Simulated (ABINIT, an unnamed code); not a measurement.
Records of electronic-structure calculations.

```json
{"subject": "KCaCl3 (Pm-3m): zone-centre phonons", "lattice_ang": [[5.202, 0.0, 0.0], [0.0, 5.202, 0.0], [0.0, 0.0, 5.202]], "atoms": [["K", 0.0, 0.0, 0.0], ["Ca", 0.5, 0.5, 0.5], ["Cl", 0.5, 0.5, 0.0], ["Cl", 0.5, 0.0, 0.5], ["Cl", 0.0, 0.5, 0.5]], "method": "DFT LDA, scalar-relativistic, plane waves, PseudoDojo norm-conserving pseudopotentials", "program": "ABINIT 10.8.3", "settings_of_one_run": "cutoff 32 Ha, 4×4×4 k-mesh, nonlocal form spherical harmonics, fixed occupations, q point (0, 0, 0), field response on, tolvrs 1.00e-10", "notes": "The structure was built from a prototype and need not be the compound’s stable phase. These are harmonic frequencies at zero temperature: anharmonic shifts and linewidths and thermal expansion are left out.", "results": {"space_group_after_relaxation": "Pm-3m", "volume_per_atom": "28.2 Å³", "highest_optical_zone_centre_mode_no_lo_to_term": "318.4 cm⁻¹", "lowest_optical_zone_centre_mode": "-56.6 cm⁻¹", "highest_mode_moved_by_the_lo_to_term": "365.4 cm⁻¹", "mean_high_frequency_dielectric_constant": "2.76", "largest_born_charge_in_size_third_of_the_trace": "2.41 e", "imaginary_optical_modes_at_the_zone_centre_no_q_mesh_in_this_session": "yes"}}
```

Measured cost of this study's runs, whether or not they are used above (LDA, KCaCl3, 5 atoms, k-mesh 4×4×4), on shared hosts:

| program | run | cutoff | hardware | runs | wall time |
| --- | --- | --- | --- | --- | --- |
| unnamed code | SCF | 870.8 eV | 4 threads of AMD EPYC 9R45 (Zen 5) | 1 | 0.74 s |
| unnamed code | cell relaxation | 870.8 eV | 4 threads of AMD EPYC 9R45 (Zen 5) | 2 | 1.4 to 5.5 s each |

Each time is that of one step. Some steps read the files of earlier runs, which need not all be listed here.

[Host names and launcher messages were left out of these logs when they were recorded.]

[Logs are printed without paths, hosts, clocks, repeated set-up lines and the standing remarks that a program may print on its own settings, such as how far it seeks lower states.]

[Hosts, paths, dates, database ids (printed as entryN), source tags and the programs' standing remarks are cut or masked in the printed files.]
